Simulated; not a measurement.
Records of electronic-structure calculations.

```json
{"subject": "TaInSe3 (model cell, started as cubic perovskite with Ta in the octahedra): the cell at rest", "lattice_ang": [[5.0193, 0.0, 0.0], [0.0, 5.0193, 0.0], [0.0, 0.0, 5.0193]], "atoms": [["In", 0.0, 0.0, 0.0], ["Ta", 0.5, 0.5, 0.5], ["Se", 0.5, 0.5, 0.0], ["Se", 0.5, 0.0, 0.5], ["Se", 1.0, 0.5, 0.5]], "method": "DFT PBEsol, scalar-relativistic, plane waves, PAW", "program": "unnamed code", "settings_of_one_run": "cutoff 420 eV, 6×6×6 k-mesh, Methfessel-Paxton occupations, smearing width 0.15 eV", "cost": "3 runs, 38 s in all on 8 threads of Arm Neoverse N1, shared host (the runs of this entry)", "notes": "The structure was built from a prototype and need not be the compound’s stable phase. Spin-orbit coupling is left out, which can matter for the heavy elements here. The starting cell was built on a prototype and not taken from a measurement, so the phase need not exist.", "results": {"space_group_after_relaxation_within_0p01_a": "Pm-3m", "lattice_constant_a": "5.019 Å", "lattice_constant_b": "5.019 Å", "lattice_constant_c": "5.019 Å", "volume_per_atom": "25.3 Å³"}}
```

[Logs are printed without paths, hosts, clocks, repeated set-up lines and the standing remarks that a program may print on its own settings, such as how far it seeks lower states.]

[Hosts, paths, dates, database ids (printed as entryN), source tags and the programs' standing remarks are cut or masked in the printed files.]
